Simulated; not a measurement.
## AlNi (Pm-3m): modes against uniaxial strain along [110]

Aim: how do the optical modes of AlNi (Pm-3m) shift and split under this strain?

Main program and level: unnamed code; DFT LDA, scalar-relativistic, plane waves, PAW; PAW set soft_1.

The database entry behind the starting cell differs from later determinations by our own check (about 0.2 % short), so it need not match the best structure at ambient conditions.

## (1) Starting point

The structure is cubic, space group Pm-3m (No. 221). Conventional cell: a = 2.881 Å, b = 2.881 Å, c = 2.881 Å, α = 90.00°, β = 90.00°, γ = 90.00°. Al has 8 Ni at 2.50 Å nearest. Nearest to Ni lie 8 Al at 2.50 Å. Farther neighbours are not listed.

## (2) A rough relaxation first

The start is far from rest, so a relaxation with loose tolerances brings it close first.

The input, input.yaml:

```yaml
crystal:
  lattice:
    - [2.881, 0.0, 0.0]
    - [0.0, 2.881, 0.0]
    - [0.0, 0.0, 2.881]
  atoms:
    - { symbol: Al, position: [0.0, 0.0, 0.0] }
    - { symbol: Ni, position: [0.5, 0.5, 0.5] }
kpoints:
  mp_grid: { grid: [8, 8, 8] }
hamiltonian:
  xc: lda
  pseudopotentials: { kind: paw, paw: { folder: soft_1 }, xc_functional: pbe }
scf:
  occupations: { method: gaussian, width: 0.1 }
output:
  forces: true
  stress: true
  eigenvalues: true
relax:
  adjacent_minimum: "off"
  f_tol: 0.05
  max_steps: 80
  cell: { stress_tol: 0.5 }
```

Started as:

```bash
dft run input.yaml --threads 4 --pin off --max-ram 10240MiB --backend cpu --events-out ev --progress --plain --runs-dir out
```

Numbers of over 12 decimals in the logs are rounded to 6 here.

Log:

```text
The last accepted step is kept in <dir> (removed where the run ends without a failure and the disk answers)
Engine: dft, x86_64-unknown-linux-gnu
Pseudopotentials: kind: paw
Pseudopotential: Al, paw, valence charge 3, recommended cutoff 420 eV (normal), soft_1/Al.paw
Pseudopotential: Ni, paw, valence charge 18, recommended cutoff 420 eV (normal), soft_1/Ni.paw
Functional definition: SPW92
[...]
--- Relaxed structure (3 steps of the walk, 3 accepted, 1 SCFs on fresh bases) ---
  F+E_penalty+E_count = -6287.66991959 eV   max|allowed force component| = 2.169e-30 eV/Å   (the final SCF, on the basis selected at the relaxed cell)
  cell:  # Å, volume = 22.7002 Å³
    - [2.831458, 0.0, 0]
    - [0, 2.831458, 0.0]
    - [0, 0.0, 2.831458]
  atoms:
    - { symbol: Al, position: [0, 0, 0] }
    - { symbol: Ni, position: [0.5, 0.5, 0.5] }
[key lines of the parts left out:]
SCF converged after 8 iterations
Free energy (F): -6287.669920 eV
Fermi energy:    14.366735 eV
P = ⅓ Tr σ = 0.2934 GPa (2.934 kbar)
```

Wall time 2.1 s (4 threads of Intel Xeon Platinum 8375C at 2.90GHz (Ice Lake), shared host); peak memory 0.35 GiB.

This run has no spin polarisation, although Ni can carry a moment.

Step by step:

```
step  energy less that of the first step (eV)  largest force component (eV/Å)  pressure (GPa)  volume (Å³)
   1                                   0.0000                          0.0000           -8.41        23.91
   2                                  -0.0276                          0.0000           -3.44        23.18
   3                                  -0.0325                          0.0000            0.32        22.70
  4*                                  -0.0323                          0.0000            0.29        22.70
```

Relaxation steps marked * repeat the geometry before them on a plane-wave basis chosen anew for their cell, so energy and pressure can jump there.

Forces are held to the 48 operations that the run works with; a distortion that breaks them can't arise in this run.

```
conventional cell, symmetrised  before  after  change
                         a (Å)   2.881  2.831  -1.7 %
                         b (Å)   2.881  2.831  -1.7 %
                         c (Å)   2.881  2.831  -1.7 %
              volume (Å³/atom)   11.96  11.35  -5.1 %
```

The relaxed structure:

```xyz
2
Lattice="2.8315 0.0000 0.0000 0.0000 2.8315 0.0000 0.0000 0.0000 2.8315" Properties=species:S:1:pos:R:3 pbc="T T T"
Al    0.0000    0.0000    0.0000
Ni    1.4157    1.4157    1.4157
```

This step gave:

```
pressure          : 0.2934 GPa
volume per atom   : 11.35 Å³
gap on the k-mesh : 0 eV
```

In this step the volume went from 11.96 to 11.35 Å³/atom.

## (3) Bringing the structure to rest

Harmonic phonons are second derivatives at a point where the forces vanish, and they are wanted at zero stress, so atoms and cell are relaxed first.

input.yaml, the sections that differ from step 2:

```yaml
crystal:
  lattice:
    - [2.8314582942, 0.0, 0.0]
    - [0.0, 2.8314582942, 0.0]
    - [0.0, 0.0, 2.8314582942]
  atoms:
    - { symbol: Al, position: [0.0, 0.0, 0.0] }
    - { symbol: Ni, position: [0.5, 0.5, 0.5] }
kpoints:
  mp_grid: { grid: [14, 14, 14] }
output:
  forces: true
  stress: true
  eigenvalues: true
  write_density: true
  write_potential: true
  elf: true
  volumetric_format: npy
relax:
  adjacent_minimum: "off"
  f_tol: 0.005
  max_steps: 80
  cell: { stress_tol: 0.05 }
# hamiltonian, scf: as in step 2
```

Log:

```text
[...]
Crystal: 2 atoms, lattice volume = 22.700 Å³
Basis set: ecut = 420 eV, 461 PW (Γ)
Bands: 15, of which v1, the nominal top of the filled ones, is band 11 counted from 1 (10 counted from 0)
Symmetry: 48 space group operations
[...]
k-points: 120 of 2744
[...]
SCF iter   1: F=—  HF=-6288.056472 eV  |F-HF|=—  |Δ(HF+E_count)|=         —  Δρ=7.26e-2  dr2=1.29e0  ethr=3.10e-3  ⟨swp⟩=4.1  Hψ=8016  notcnv=0
[...]
SCF iter   8: F=-6287.674480 eV  HF=-6287.674480 eV  |F-HF|=2.94e-9  |Δ(HF+E_count)|=   9.24e-8  Δρ=4.38e-6  dr2=2.53e-9  ethr=4.76e-10  ⟨swp⟩=9.4  Hψ=11890  notcnv=0
SCF 1 converged in 8 iterations: F = -6287.674480 eV  dr2 = 2.53e-9
[...]
relax step   1: F+E_penalty+E_count = -6287.67448041 eV  Δ(F+E_penalty+E_count) = +0.000e0 eV  max|allowed force component| = 6.409e-30 eV/Å  Δτ_max = 0.0000 Å  P = +0.159 GPa  Ω = 22.700 Å³  (8 SCF iters, dr2 threshold 1.00e-7 eV, accepted)
Crystal: 2 atoms, lattice volume = 22.711 Å³
[...]
SCF iter   6: F=-6287.674485 eV  HF=-6287.674485 eV  |F-HF|=0.00e0  |Δ(HF+E_count)|=  1.82e-12  Δρ=1.52e-9  dr2=2.08e-16  ethr=1.00e-12  ⟨swp⟩=3.3  Hψ=6654  notcnv=0
SCF 2 converged in 6 iterations: F = -6287.674485 eV  dr2 = 2.08e-16
relax step   2: F+E_penalty+E_count = -6287.67448476 eV  Δ(F+E_penalty+E_count) = -4.353e-6 eV  max|allowed force component| = 2.169e-30 eV/Å  Δτ_max = 0.0000 Å  P = +0.070 GPa  Ω = 22.711 Å³  energy of the carried Pulay correction = -3.378e-6 eV  (6 SCF iters, accepted)
Crystal: 2 atoms, lattice volume = 22.720 Å³
[...]
SCF iter   6: F=-6287.674484 eV  HF=-6287.674484 eV  |F-HF|=9.09e-13  |Δ(HF+E_count)|=    0.00e0  Δρ=1.14e-9  dr2=1.08e-16  ethr=1.00e-12  ⟨swp⟩=3.1  Hψ=6606  notcnv=0
SCF 3 converged in 6 iterations: F = -6287.674484 eV  dr2 = 1.08e-16
relax step   3: F+E_penalty+E_count = -6287.67448397 eV  Δ(F+E_penalty+E_count) = +7.874e-7 eV  max|allowed force component| = 3.977e-30 eV/Å  Δτ_max = 0.0000 Å  P = +0.000 GPa  Ω = 22.720 Å³  energy of the carried Pulay correction = -6.023e-6 eV  (6 SCF iters, accepted)
[...]
SCF iter   8: F=-6287.674491 eV  HF=-6287.674491 eV  |F-HF|=9.09e-13  |Δ(HF+E_count)|=  9.09e-13  Δρ=4.81e-11  dr2=2.42e-19  ethr=1.00e-12  ⟨swp⟩=1.4  Hψ=4172  notcnv=0
SCF 4 converged in 8 iterations: F = -6287.674491 eV  dr2 = 2.42e-19
relax step   4: F+E_penalty+E_count = -6287.67449129 eV  Δ(F+E_penalty+E_count) = -7.318e-6 eV  max|allowed force component| = 4.133e-30 eV/Å  Δτ_max = 0.0000 Å  P = +0.001 GPa  Ω = 22.720 Å³  stress off target by 9.52e-4 GPa  SCF on the basis re-selected at this cell (its energy is not comparable with the rows above)  (8 SCF iters)
basis re-selected at this cell: Δ(F+E_penalty+E_count) = -7.318e-6 eV, ΔP = +0.001 GPa vs the last step (what re-selecting the basis moved, of the pressure what is left beyond the Pulay correction that the steps carried, after the strain that the cell walked since its last selection, with what the two solves' SCF thresholds leave and, on support functions, any second-order correction that the steps lacked; it is no m [...]
SCF converged after 8 iterations
Free energy (F): -6287.674491 eV
[...]
Internal energy: -6287.669568 eV  (E = F + TS)
E sigma→0 (E₀):  -6287.672030 eV
Entropy (-TS):   -0.004924 eV (-2.462 meV/atom)
Fermi energy:    14.396770 eV
[...]
--- Stress (GPa, compression-positive) ---
        0.000952      -0.000000      -0.000000
       -0.000000       0.000952      -0.000000
       -0.000000      -0.000000       0.000952
  P = ⅓ Tr σ = 0.0010 GPa (0.010 kbar)
--- Band table (eV; the first three rows and the last of 120) ---
  k-point 0: bands = [... 7 lower, 12.7606, 12.7606, 12.7606, 20.0908, 20.0908, 20.0908, 22.7674, 22.7674]
  k-point 1: bands = [... 7 lower, 12.7165, 12.7165, 12.7654, 19.0984, 20.2191, 20.2191, 22.7684, 23.6672]
  k-point 2: bands = [... 7 lower, 12.5975, 12.5975, 12.7790, 17.4700, 20.5911, 20.5911, 22.7711, 24.9776]
  k-point 119: bands = [... 7 lower, 13.3652, 13.3652, 16.3681, 16.3681, 16.3681, 18.4721, 19.1532, 19.1532]
--- Relaxed structure (3 steps of the walk, 3 accepted, 1 SCFs on fresh bases) ---
[...]
cell:  # Å, volume = 22.7195 Å³
    - [2.832260, 0, 0]
    - [0, 2.832260, 0]
    - [0, 0, 2.832260]
  atoms:
    - { symbol: Al, position: [0, 0, 0] }
    - { symbol: Ni, position: [0.5, 0.5, 0.5] }
```

Run time: 4.6 s. Hardware: 4 threads; peak memory 0.41 GiB.

Little changed from the start: no atom moved by 0.005 Å and no cell edge by 0.1 %.

Numbers from this step:

* pressure: 9.52e-4 GPa
* volume per atom: 11.36 Å³

Valence density in the ac plane at fractional y = 0.500, with atoms of Ni within 0.2 Å of it. It is the smooth field of the valence electrons, not physical close to the nuclei.

Ten steps, logarithmic in the rise over the least value, from '0' (0 e/Å³) to '9' (50 e/Å³):
```
000000000000000
000000000000000
000000111100000
000011233211000
000013566531000
000125788752100
000136899863100
000136899863100
000125788752100
000013566531000
000011233211000
000000111100000
000000000000000
000000000000000
000000000000000
```
Columns run along a (2.8 Å), rows up along c (2.8 Å). Atoms in or near the plane, at fractional coordinates: Ni at (0.50, 0.50).

ELF in the ac plane at fractional y = 0.500, with atoms of Ni within 0.2 Å of it. It is the smooth field of the valence electrons, not physical close to the nuclei.

Ten even steps from '0' (0.17) to '9' (0.97):
```
333322111122333
333210000001233
332100000000123
321000000000012
220000244200002
210002688620001
210004899840001
210004899840001
210002688620001
220000244200002
321000000000012
332100000000123
333210000001233
333322111122333
433332222223333
```
Columns run along a (2.8 Å), rows up along c (2.8 Å). Atoms in or near the plane, at fractional coordinates: Ni at (0.50, 0.50).

Electrostatic potential energy in the ac plane at fractional y = 0.500, with atoms of Ni within 0.2 Å of it. With pseudopotentials it is smooth inside the atoms' cores, unlike the true potential.

Values in eV, 15 rows by 15 columns:
```
 14  14  14  15  15  15  15  15  15  15  15  15  15  14  14
 14  14  14  14  14  14  13  12  12  13  14  14  14  14  14
 15  15  14  13  12   7   2  -2  -2   2   7  12  13  14  15
 15  15  14  12   5  -6 -11 -12 -12 -11  -6   5  12  14  15
 16  15  14   7  -6 -12  -8  -2  -2  -8 -12  -6   7  14  15
 16  15  13   2 -11  -8   6  18  18   6  -8 -11   2  13  15
 16  15  12  -2 -12  -2  18  18  18  18  -2 -12  -2  12  15
 16  15  12  -2 -12  -2  18  18  18  18  -2 -12  -2  12  15
 16  15  13   2 -11  -8   6  18  18   6  -8 -11   2  13  15
 16  15  14   7  -6 -12  -8  -2  -2  -8 -12  -6   7  14  15
 15  15  14  12   5  -6 -11 -12 -12 -11  -6   5  12  14  15
 15  15  14  13  12   7   2  -2  -2   2   7  12  13  14  15
 14  14  14  14  14  14  13  12  12  13  14  14  14  14  14
 14  14  14  15  15  15  15  15  15  15  15  15  15  14  14
 13  14  14  15  15  16  16  16  16  16  16  15  15  14  14
```
Columns run along a (2.8 Å; values clipped at the 3rd and 97th percentile), rows up along c (2.8 Å). Atoms in or near the plane, at fractional coordinates: Ni at (0.50, 0.50).

In this step the volume went from 11.35 to 11.36 Å³/atom.

## (4) Tight relaxation

Phonons need small forces and stress, so the relaxation is finished with tight tolerances on 16×16×16 k points.

The input, input.yaml:

```yaml
crystal:
  lattice:
    - [2.832259995, 0.0, 0.0]
    - [0.0, 2.832259995, 0.0]
    - [0.0, 0.0, 2.832259995]
  atoms:
    - { symbol: Al, position: [0.0, 0.0, 0.0] }
    - { symbol: Ni, position: [0.5, 0.5, 0.5] }
kpoints:
  mp_grid: { grid: [16, 16, 16] }
hamiltonian:
  xc: lda
  pseudopotentials: { kind: paw, paw: { folder: soft_1 }, xc_functional: pbe }
scf:
  occupations: { method: methfessel_paxton, width: 0.2 }
output:
  forces: true
  stress: true
  eigenvalues: true
relax:
  adjacent_minimum: "off"
  f_tol: 0.001
  max_steps: 60
  cell: { stress_tol: 0.01 }
```

Log:

```text
[...]
Crystal: 2 atoms, lattice volume = 22.720 Å³
Basis set: ecut = 420 eV, 461 PW (Γ)
Bands: 15, of which v1, the nominal top of the filled ones, is band 11 counted from 1 (10 counted from 0)
Symmetry: 48 space group operations
[...]
k-points: 165 of 4096
[...]
k-point 164: bands = [... 7 lower, 13.3755, 13.3755, 16.3746, 16.3746, 16.3746, 18.4806, 19.1625, 19.1625]
--- Relaxed structure (3 steps of the walk, 3 accepted, 1 SCFs on fresh bases) ---
[...]
cell:  # Å, volume = 22.7113 Å³
    - [2.831917, 0, 0]
    - [0, 2.831917, 0]
    - [0, 0, 2.831917]
  atoms:
    - { symbol: Al, position: [0, 0, 0] }
    - { symbol: Ni, position: [0.5, 0.5, 0.5] }
[key lines of the parts left out:]
SCF converged after 3 iterations
Free energy (F): -6287.674530 eV
Fermi energy:    14.428828 eV
P = ⅓ Tr σ = 0.0011 GPa (0.011 kbar)
```

The job ended after 5 s (4 threads; peak memory 0.43 GiB; 16 s of CPU time).

Little changed from the start: no atom moved by 0.005 Å and no cell edge by 0.1 %.

Numbers from this step:

- pressure: 0.001145 GPa

The forces vanish by symmetry and the pressure is 0.001 GPa, within the tolerances set. The cell now holds 11.36 Å³/atom.

## (5) Zone-centre response at rest

The force constants come from the linear response of the density to a displacement.

The modes at rest are the reference of the series.

input.yaml, the sections that differ from step 4:

```yaml
crystal:
  lattice:
    - [2.8319166168, 0.0, 0.0]
    - [0.0, 2.8319166168, 0.0]
    - [0.0, 0.0, 2.8319166168]
  atoms:
    - { symbol: Al, position: [0.0, 0.0, 0.0] }
    - { symbol: Ni, position: [0.5, 0.5, 0.5] }
output:
  eigenvalues: true
phonons:
  method: dfpt
# kpoints, hamiltonian, scf: as in step 4
# relax: removed
```

Log:

```text
[...]
Crystal: 2 atoms, lattice volume = 22.711 Å³
Basis set: ecut = 420 eV, 461 PW (Γ), exchange–correlation on 40×40×40 points (8 copies of the dense FFT grid, shifted against one another)
Bands: 15, of which v1, the nominal top of the filled ones, is band 11 counted from 1 (10 counted from 0)
Symmetry: 48 space group operations
k-points: 405 of 4096 (irreducible under 8 space group operations, time reversal used)
[...]
SCF iter   1: F=—  HF=-6288.058627 eV  |F-HF|=—  |Δ(HF+E_count)|=         —  Δρ=7.31e-2  dr2=1.30e0  ethr=3.10e-3  ⟨swp⟩=4.0  Hψ=27016  notcnv=0
[...]
SCF iter   9: F=-6287.674529 eV  HF=-6287.674529 eV  |F-HF|=6.37e-12  |Δ(HF+E_count)|=  3.35e-10  S|Δr|=    0.00e0  Δρ=1.91e-7  dr2=4.70e-12  ethr=1.00e-12  ⟨swp⟩=5.3  Hψ=31085  notcnv=0
SCF 1 converged in 9 iterations: F = -6287.674529 eV  dr2 = 4.70e-12
[...]
DFPT response loops at Γ: preconditioner auto → Kerker (q_TF=auto, 2.693 Å⁻¹) (partly filled bands, converged f_vac=0.000); β = 1.00, the filter's whole step (`scf.mixing.beta` (0.50) is not read by the response loops under this deck's `scf.mixing.preconditioner`; to damp them name `kerker` or `kerker_dos`, under which they read `scf.mixing.beta`, and type it under 1.00, their step now; both keys bind the ground state too); Broyden in place of MSR1
SCF converged after 9 iterations
[...]
Free energy (F): -6287.674529 eV
[...]
Internal energy: -6287.675536 eV  (E = F + TS)
E sigma→0 (E₀):  -6287.674781 eV
Entropy (-TS):   0.001007 eV (0.503 meV/atom)
Fermi energy:    14.428827 eV
[...]
--- Band table (eV; the first three rows and the last of 405) ---
  k-point 0: bands = [... 7 lower, 12.7700, 12.7700, 12.7700, 20.0987, 20.0987, 20.0987, 22.7756, 22.7756]
  k-point 1: bands = [... 7 lower, 12.7360, 12.7360, 12.7738, 19.2954, 20.1971, 20.1971, 22.7762, 23.5090]
  k-point 2: bands = [... 7 lower, 12.6419, 12.6419, 12.7844, 17.8878, 20.4847, 20.4847, 22.7782, 24.6781]
  k-point 404: bands = [... 7 lower, 13.3755, 13.3755, 16.3746, 16.3746, 16.3746, 18.4806, 19.1625, 19.1625]
--- Phonons (Γ-DFPT): 2 representative perturbations + reference, on 405 of 4096 k-points (Σ response iterations 7) ---
  k mesh reduced under 8 symmetry operations, with k and −k counted as one. Each operation leaves every solved perturbation unchanged. A smaller set is not used because it would not reduce the number of displacements times k-points to solve
  ASR residual: 1.143e-4 → 0.000e0 eV/Å²; symmetrization residual: 1.169e-6 eV/Å²
  ASR residual per site (eV/Å²): 4.67e-6 1.14e-4
  Γ frequencies (cm⁻¹): 0.00 0.00 0.00 307.26 307.26 307.26
  non-analytic LO–TO correction: not included (Born effective charges unavailable; polar crystals: no LO–TO splitting at Γ)
```

Wall time 13 s (4 threads); peak memory 0.74 GiB.

In the SCF lines HF is the Harris–Foulkes energy and dr2 the Hartree energy of the density residual, in eV; the loop may stop once dr2 is under the threshold and the program's other checks hold. Hψ counts applications of the Hamiltonian.

This step gave:

```yaml
sum_rule_residual_before_enforcement: 1.14e-4 eV/Å²
point_group: m-3m
highest_optical_mode_at_the_zone_centre_no_lo_to_term: 307.3 cm⁻¹
lowest_optical_zone_centre_mode: 307.3 cm⁻¹
```

Patterns of degenerate modes are one choice out of their space. The modes at Γ (shares of kinetic energy by element, %):

```
mode  frequency (cm⁻¹)  symmetry  Al %  Ni %
   1               0.0  acoustic    31    69
   2               0.0  acoustic    31    69
   3               0.0  acoustic    31    69
   4             307.3       T1u    69    31
   5             307.3       T1u    69    31
   6             307.3       T1u    69    31
```

Displacements in mode 4 (307.3 cm⁻¹), the largest set to 1:
```
Al1  0.00  0.00  1.00
Ni2  0.00  0.00 -0.46
```

Before it was imposed, the acoustic sum rule was missed by 1.1e-4 eV/Å². Small misses are needed for a sound result but don't prove that mesh and cutoff are converged. The lowest optical mode is real, 307 cm⁻¹.

[end of part 1 of 2]

[Logs are printed without paths, hosts, clocks, repeated set-up lines and the standing remarks that a program may print on its own settings, such as how far it seeks lower states.]

[Hosts, paths, dates, database ids (printed as entryN), source tags and the programs' standing remarks are cut or masked in the printed files.]
